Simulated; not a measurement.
**Zr2CO2 monolayer: phonon inputs changed**

Aim: a phonon run on Zr2CO2 monolayer at the usual settings, then tests of other inputs against it.

Method: DFT PBEsol, scalar-relativistic, plane waves, PAW; PAW set soft_1.

**1. Starting point**

The cell holds 5 atoms: 1 C, 2 Zr and 2 O. Its edges and angles: a = 3.279 Å, b = 3.279 Å, c = 32.600 Å, α = 90.0°, β = 90.0°, γ = 120.0°. Vacuum lies along c.

**2. Modes at Γ**

The cell comes from relaxations at this level that are not shown. The zone centre comes first: it holds the modes that light can see, as far as symmetry allows. The response to a homogeneous field gives the Born charges and the dielectric tensor, and its change with displacement the Raman tensors.

Contents of input.yaml:

```yaml
crystal:
  lattice:
    - [3.2785835253, 0.0, 0.0]
    - [-1.6392917626, 2.8393366213, 0.0]
    - [0.0, 0.0, 32.6]
  atoms:
    - { symbol: C, position: [0.0, 0.0, 0.3067484663] }
    - { symbol: Zr, position: [0.3333333333, 0.6666666667, 0.3493227507] }
    - { symbol: Zr, position: [0.6666666667, 0.3333333333, 0.2641741818] }
    - { symbol: O, position: [0.6666666667, 0.3333333333, 0.3772938616] }
    - { symbol: O, position: [0.3333333333, 0.6666666667, 0.2362030709] }
  periodic: [true, true, false]
kpoints:
  mp_grid: { grid: [12, 12, 1] }
hamiltonian:
  xc: pbesol
  pseudopotentials: { kind: paw, paw: { folder: soft_1 }, xc_functional: pbe }
scf:
  occupations: { method: fixed }
output:
  eigenvalues: true
phonons:
  method: dfpt
  dielectric: true
  raman: true
```

On the command line:

```bash
$ dft run input.yaml --threads 4 --pin off --max-ram 16384MiB --backend cpu --events-out ev --progress --plain --runs-dir out
```

Numbers of over 12 decimals in the logs are rounded to 6 here.

What it wrote:

```text
Warning: phonons.dielectric: true without phonons.rigid_motions: the static dielectric tensor ε⁰ will be withheld (ε∞, Z* and the rows of modes are given); for a crystal or a slab, whose only rigid motions are the translations, set phonons.rigid_motions: translations
Warning: crystal.symmetry: narrowed to the stabiliser of the run's FFT grids — unitary ops 12 → 6. A phonons.method: dfpt run fills in the rows of the dynamical matrix that it does not solve by its symmetry operations, which is exact only for operations that map its FFT grids onto themselves: filled in by any other, the frequencies could depend on the order in which like atoms are typed, or, by more than the grids' own error, on where the crystal sits among the grids' points. Excluded: 6 operations. The run can therefore solve more perturbations, solve them on more k-points, or both, and cost more. [rest of the remark cut]
Engine: dft, aarch64-unknown-linux-gnu
Pseudopotentials: kind: paw
Pseudopotential: C, paw, valence charge 4, recommended cutoff 420 eV (normal), soft_1/C.paw
Pseudopotential: Zr, paw, valence charge 12, recommended cutoff 420 eV (normal), soft_1/Zr.paw
Pseudopotential: O, paw, valence charge 6, recommended cutoff 420 eV (normal), soft_1/O.paw
Functional definition: PBEsol
  exchange = pbesol_x
  correlation = pbesol_c
Crystal: 5 atoms, lattice volume = 303.473 Å³
Basis set: ecut = 420 eV, 6073 PW (Γ), exchange–correlation on 48×48×450 points (8 copies of the dense FFT grid, shifted against one another)
Bands: 25, of which v1, the nominal top of the filled ones, is band 20 counted from 1 (19 counted from 0)
Symmetry: 12 space group operations
k-points: 43 of 144 (irreducible under 2 space group operations, time reversal used)
Non-local potential: C, projectors of the file, l = 0: 2, l = 1: 2, l = 2: 1
Non-local potential: Zr, projectors of the file, l = 0: 3, l = 1: 2, l = 2: 2, l = 3: 1
Non-local potential: O, projectors of the file, l = 0: 2, l = 1: 2, l = 2: 1
PAW form: soft (Blöchl's): semilocal exchange-correlation on the pseudo side does not see the compensation charge
PAW frozen core: C, regenerated for the run's functional, and the local potential with it (the file was generated under x = pbe(κ = 0.804, μ = 0.219515), c = pbe(β = 0.066725))
PAW frozen core: Zr, regenerated for the run's functional, and the local potential with it (the file was generated under x = pbe(κ = 0.804, μ = 0.219515), c = pbe(β = 0.066725))
PAW frozen core: O, regenerated for the run's functional, and the local potential with it (the file was generated under x = pbe(κ = 0.804, μ = 0.219515), c = pbe(β = 0.066725))
PAW one-centre angular grid: C, 110 points (default); XC on 64 Gauss nodes
PAW one-centre angular grid: Zr, 590 points (default); XC on 64 Gauss nodes
PAW one-centre angular grid: O, 110 points (default); XC on 64 Gauss nodes
Initial density: superposition of atomic densities (neutral atoms: chi_scale 0, normalization atom)
Initial wavefunctions: pseudopotential atomic-orbital guess
Functional: x = pbesol(κ = 0.804, μ = 0.123457), c = pbesol(β = 0.046)
SCF iter   1: F=—  HF=-9637.960797 eV  |F-HF|=—  |Δ(HF+E_count)|=         —  Δρ=7.50e-2  dr2=2.26e1  ethr=3.10e-3  ⟨swp⟩=7.9  Hψ=6734  notcnv=0  defer=121
preconditioner: auto → Resta (q_TF=auto, 1.946 Å⁻¹)  ε∞=1.5  [insulator: Δε(μ)=3.004 eV  Ē_g=17.325 eV  n_scr=20 (ndim 8)  ℏωp=12.8 eV  f_vac=0.746  ε∞_Penn≈1.5  vacuum switching on, ρ_ref=2.2e-2 e/Å³]
SCF iter   2: F=—  HF=-9633.459649 eV  |F-HF|=—  |Δ(HF+E_count)|=    4.50e0  Δρ=5.15e-2  dr2=6.70e0  ethr=3.10e-3  ⟨swp⟩=5.2  Hψ=3795  notcnv=0  defer=110
SCF iter   3: F=—  HF=-9632.011657 eV  |F-HF|=—  |Δ(HF+E_count)|=    1.45e0  Δρ=1.19e-2  dr2=3.79e-1  ethr=3.10e-3  ⟨swp⟩=3.3  Hψ=2848  notcnv=0  defer=97
SCF iter   4: F=—  HF=-9632.012377 eV  |F-HF|=—  |Δ(HF+E_count)|=   7.21e-4  Δρ=9.54e-3  dr2=3.89e-1  ethr=9.46e-4  ⟨swp⟩=3.6  Hψ=2412  notcnv=0  defer=125
SCF iter   5: F=—  HF=-9631.952449 eV  |F-HF|=—  |Δ(HF+E_count)|=   5.99e-2  Δρ=1.83e-3  dr2=1.26e-2  ethr=9.46e-4  ⟨swp⟩=3.0  Hψ=1790  notcnv=0  defer=128
SCF iter   6: F=—  HF=-9631.951128 eV  |F-HF|=—  |Δ(HF+E_count)|=   1.32e-3  Δρ=5.77e-4  dr2=7.38e-4  ethr=3.14e-5  ⟨swp⟩=3.6  Hψ=2298  notcnv=0  defer=128
SCF iter   7: F=—  HF=-9631.951435 eV  |F-HF|=—  |Δ(HF+E_count)|=   3.07e-4  Δρ=2.68e-4  dr2=1.83e-4  ethr=1.84e-6  ⟨swp⟩=3.5  Hψ=2449  notcnv=0  defer=128
SCF iter   8: F=—  HF=-9631.951415 eV  |F-HF|=—  |Δ(HF+E_count)|=   2.02e-5  Δρ=1.08e-4  dr2=2.83e-5  ethr=4.57e-7  ⟨swp⟩=2.7  Hψ=1775  notcnv=0  defer=128
SCF iter   9: F=—  HF=-9631.951410 eV  |F-HF|=—  |Δ(HF+E_count)|=   4.47e-6  Δρ=3.65e-5  dr2=3.42e-6  ethr=7.09e-8  ⟨swp⟩=3.0  Hψ=1830  notcnv=0  defer=128
SCF iter  10: F=—  HF=-9631.951258 eV  |F-HF|=—  |Δ(HF+E_count)|=   1.52e-4  Δρ=2.31e-6  dr2=6.62e-9  ethr=8.55e-9  ⟨swp⟩=3.3  Hψ=2277  notcnv=0  defer=123
SCF iter  11: F=—  HF=-9631.951258 eV  |F-HF|=—  |Δ(HF+E_count)|=   1.02e-8  Δρ=6.01e-7  dr2=1.13e-9  ethr=1.66e-11  ⟨swp⟩=4.3  Hψ=3004  notcnv=0  defer=121
SCF iter  12: F=—  HF=-9631.951258 eV  |F-HF|=—  |Δ(HF+E_count)|=  1.89e-10  Δρ=2.39e-7  dr2=2.40e-10  ethr=2.83e-12  ⟨swp⟩=3.0  Hψ=2202  notcnv=0  defer=121
SCF iter  13: F=-9631.951258 eV  HF=-9631.951258 eV  |F-HF|=6.00e-11  |Δ(HF+E_count)|=  6.73e-11  Δρ=6.14e-8  dr2=1.48e-11  ethr=1.00e-12  ⟨swp⟩=24.5  Hψ=11551  notcnv=0
SCF 1 converged in 13 iterations: F = -9631.951258 eV  dr2 = 1.48e-11
  greatest PAW one-centre occupation: 0.996 electrons in one spin orbital (limit 2), on the Zr atom at site 2 (counted from 0), in its partial waves of l = 0
DFPT response loops at Γ: preconditioner auto → none (the input reference at scf.mixing.eps_inf says where Resta's filter doesn't serve); β = 0.50; Broyden in place of MSR1
── the response to a field inside a basis, on 20×20×2 k-points: an SCF that follows is theirs, and a resumed run solves both again ──
Bands: 21, of which v1, the nominal top of the filled ones, is band 20 counted from 1 (19 counted from 0)
k-points: 210
Initial density: handed on by an earlier stage of this run
Initial wavefunctions: pseudopotential atomic-orbital guess (no wavefunctions were taken with the density)
Eigensolver: Dense (210 Hₖ)
SCF iter   1: F=—  HF=-9631.942988 eV  |F-HF|=—  |Δ(HF+E_count)|=         —  Δρ=1.03e-4  dr2=8.08e-6  ethr=1.00e-1
preconditioner: auto → Resta (q_TF=auto, 1.946 Å⁻¹)  ε∞=2.7  [insulator: Δε(μ)=0.951 eV  Ē_g=7.925 eV  n_scr=20 (ndim 8)  ℏωp=10.4 eV  f_vac=0.767  ε∞_Penn≈2.7  vacuum switching on, ρ_ref=4.6e-3 e/Å³]
SCF iter   2: F=—  HF=-9631.942989 eV  |F-HF|=—  |Δ(HF+E_count)|=   6.78e-7  Δρ=4.47e-5  dr2=3.65e-6  ethr=2.02e-8
SCF iter   3: F=—  HF=-9631.942989 eV  |F-HF|=—  |Δ(HF+E_count)|=   2.74e-7  Δρ=2.98e-5  dr2=1.43e-6  ethr=9.13e-9
SCF iter   4: F=—  HF=-9631.942989 eV  |F-HF|=—  |Δ(HF+E_count)|=   7.34e-8  Δρ=2.97e-6  dr2=2.53e-8  ethr=3.57e-9
SCF iter   5: F=—  HF=-9631.942989 eV  |F-HF|=—  |Δ(HF+E_count)|=  1.29e-10  Δρ=1.23e-6  dr2=8.60e-9  ethr=6.32e-11
SCF iter   6: F=—  HF=-9631.942989 eV  |F-HF|=—  |Δ(HF+E_count)|=   1.09e-9  Δρ=3.93e-7  dr2=7.38e-10  ethr=2.15e-11
SCF iter   7: F=-9631.942989 eV  HF=-9631.942989 eV  |F-HF|=2.91e-11  |Δ(HF+E_count)|=  2.98e-10  Δρ=8.41e-8  dr2=3.84e-11  ethr=1.85e-12
SCF 1 converged in 7 iterations: F = -9631.942989 eV  dr2 = 3.84e-11
DFPT response loops at Γ: mixed as the last ones told, above
DFPT response loops at Γ: mixed as the last ones told, above
SCF converged after 13 iterations
Free energy (F): -9631.951258 eV
Harris-Foulkes:  -9631.951258 eV  (|F-HF|=6.00e-11)
Internal energy: -9631.951258 eV  (E = F + TS)
E sigma→0 (E₀):  -9631.951258 eV
Fermi energy:    -5.346463 eV
--- Per-component energies (eV) ---
  E_band       = -882.473160
  E_kinetic    = 1056.728611
  E_local      = -97802.744259  (includes V_loc(G=0)·N_el)
  E_nonlocal   = 276.790630
  E_hartree    = 48238.566623
  E_xc         = -498.089992
  E_vxc        = -607.396322  (∫ρ·V_xc dr)
  E_paw        = -6227.873612  (= ΣΔE_a)
  E_vpaw       = -282.986958  (= ΣTr[D̂ρ^β])
  E_aug_tail   = 0.001507  (compensation charges beyond the density's cutoff)
  E_ewald      = 45324.246115
  E_core_change = 0.423118  (= ΣΔE_core)
  E_smearing   = -0.000000  (= −TS)
  E_closure    = -0.000000  (closes the sum)
  Σ components = -9631.951258   (vs F -9631.951258, Δ=0.00e0)
--- Band table (eV; the first three rows and the last of 43) ---
  k-point 0: bands = [... 16 lower, -9.6226, -6.5726, -5.3465, -5.3465, -3.5168, -3.5168, -3.0734, -2.0542, ... 1 higher]
  k-point 1: bands = [... 16 lower, -9.5076, -6.4415, -5.9052, -5.6172, -3.5225, -3.1808, -2.9729, -2.0149, ... 1 higher]
  k-point 2: bands = [... 16 lower, -9.2616, -6.9218, -6.2688, -6.0628, -3.8477, -2.6365, -2.5253, -1.7568, ... 1 higher]
  k-point 42: bands = [... 16 lower, -8.9934, -7.6454, -7.5482, -7.1206, -3.4011, -2.3611, -1.7844, -1.4859, ... 1 higher]
--- Phonons (Γ-DFPT): 10 representative perturbations + reference, on 43 of 144 k-points (Σ response iterations 44) ---
  ASR residual: 9.602e-5 → 0.000e0 eV/Å²; symmetrization residual: 4.997e-6 eV/Å²
  The last average, over the group as it would stand without the narrowing to the FFT grids, took up to 9.081e-7 eV/Å² of the zone centre's force constants
  ASR residual per site (eV/Å²): 1.13e-5 9.60e-5 9.57e-5 8.87e-5 8.66e-5
  Γ frequencies (cm⁻¹): 0.00 0.00 0.00 114.69 114.69 230.81 290.16 290.16 424.52 424.52 494.01 494.01 518.47 524.03 700.25
  ε∞ (high-frequency dielectric tensor):
        3.368874     0.000000     0.000000
        0.000000     3.368874    -0.000000
        0.000000    -0.000000     1.170275
  α∞ (the layer's polarisability for a field applied outside it; Å, Gaussian; ε∞ is over the cell's 32.600 Å):
        6.145393     0.000000     0.000000
        0.000000     6.145393    -0.000000
        0.000000    -0.000000     0.441731
  ε⁰ (static dielectric tensor): not given — the deck does not say what the cell's rigid motions are, and on a molecule in a box or a wire the rigid rotations would enter the sum over the modes at Γ. For a crystal or a slab, whose only rigid motions are the translations, set phonons.rigid_motions: translations.
  Born effective charges Z* (e; rows j = field, columns β = displacement):
    site 0:
        -5.25806   -0.00000    0.00000
         0.00000   -5.25806    0.00000
        -0.00000    0.00000   -0.33027
    site 1:
         6.29710    0.00000    0.00000
         0.00000    6.29710   -0.00000
         0.00000   -0.00000    0.57144
    site 2:
         6.29710    0.00000    0.00000
         0.00000    6.29710   -0.00000
         0.00000   -0.00000    0.57144
    site 3:
        -3.66807   -0.00000   -0.00000
        -0.00000   -3.66807   -0.00000
         0.00000   -0.00000   -0.40630
    site 4:
        -3.66807   -0.00000   -0.00000
        -0.00000   -3.66807    0.00000
         0.00000   -0.00000   -0.40630
  Z* charge neutrality: 2.313e-3 e pre-enforcement
  solved inside a basis spanned on kpoints, on 20×20×2 k-points transformed towards the longest dipole: ε∞ is read to err by 1.6e-2, Z* by 4.6e-2 e (field_mesh: kpoints solves on kpoints); Z* is corrected for what the basis lacks
  Raman tensors (in the event stream and the table raman_tensors.tsv): an entry may err by 9.5e-2 Å², one of the second-order susceptibility by 1.1e-19 pm/V (basis, points and sum rule); their sum over the sites missed zero by 3.109e-15 Å² ahead of its enforcement
  optical modes at Γ without the LO–TO term, one row a degenerate level:
      ω (cm⁻¹)  modes    IR ((D/Å)²/amu)  static Raman (Å⁴/amu)  depolarisation
        114.69      2             0.0000               126.7403           0.750
        230.81      1             0.0000               587.5394           0.118
        290.16      2           218.0956                 0.0000               —
        424.52      2             0.0000                72.0253           0.750
        494.01      2             5.8367                 0.0000               —
        518.47      1             0.6019                 0.0000               —
        524.03      1             0.0000               182.8308           0.112
        700.25      1             0.2488                 0.0000               —
```

It took 18 min on 4 threads of Arm Neoverse V2, shared host; peak memory 4 GiB; 69 min of CPU time.

Numbers from this step:

```
gap on the k-mesh                                       : 0.9267 eV
sum-rule residual before enforcement                    : 9.60e-5 eV/Å²
miss of the charge sum rule                             : 0.002313 e
estimated error of the dielectric tensor                : 0.01596
estimated error of the Born charges                     : 0.04552 e
point group                                             : -3m
area per atom                                           : 1.862 Å²
highest optical mode at the zone centre (no LO-TO term) : 700.2 cm⁻¹
lowest optical zone-centre mode                         : 114.7 cm⁻¹
largest Born charge (third of the trace)                : 4.389 e
```

Without the LO-TO term. Patterns of degenerate modes are one choice out of their space. The modes at Γ (shares of kinetic energy by element, %):

| mode | frequency (cm⁻¹) | symmetry | C % | Zr % | O % |
| --- | --- | --- | --- | --- | --- |
| 1 | 0.0 | acoustic | 5 | 81 | 14 |
| 2 | 0.0 | acoustic | 5 | 81 | 14 |
| 3 | 0.0 | acoustic | 5 | 81 | 14 |
| 4 | 114.7 | Eg | 0 | 92 | 8 |
| 5 | 114.7 | Eg | 0 | 92 | 8 |
| 6 | 230.8 | A1g | 0 | 80 | 20 |
| 7 | 290.2 | Eu | 32 | 19 | 49 |
| 8 | 290.2 | Eu | 32 | 19 | 49 |
| 9 | 424.5 | Eg | 0 | 8 | 92 |
| 10 | 424.5 | Eg | 0 | 8 | 92 |
| 11 | 494.0 | Eu | 62 | 0 | 37 |
| 12 | 494.0 | Eu | 62 | 0 | 37 |
| 13 | 518.5 | A2u | 0 | 14 | 86 |
| 14 | 524.0 | A1g | 0 | 20 | 80 |
| 15 | 700.2 | A2u | 95 | 5 | 0 |

Displacements in mode 5 (114.7 cm⁻¹), the largest set to 1:
```
C1   0.00  0.00  0.00
Zr2  1.00 -0.42  0.00
Zr3 -1.00  0.42  0.00
O4   0.70 -0.29  0.00
O5  -0.70  0.29  0.00
```

Displacements in mode 15 (700.2 cm⁻¹), the largest set to 1:
```
C1   0.00  0.00  1.00
Zr2  0.00  0.00 -0.06
Zr3  0.00  0.00 -0.06
O4   0.00  0.00 -0.03
O5   0.00  0.00 -0.03
```

Before it was imposed, the acoustic sum rule was missed by 9.6e-5 eV/Å² and the charge sum rule by 0.0023 e. Small misses are needed for a sound result but don't prove that mesh and cutoff are converged. The lowest optical mode is real, 115 cm⁻¹.

(Continued in part 2 of 2.)

[Logs are printed without paths, hosts, clocks, repeated set-up lines and the standing remarks that a program may print on its own settings, such as how far it seeks lower states.]

[Hosts, paths, dates, database ids (printed as entryN), source tags and the programs' standing remarks are cut or masked in the printed files.]
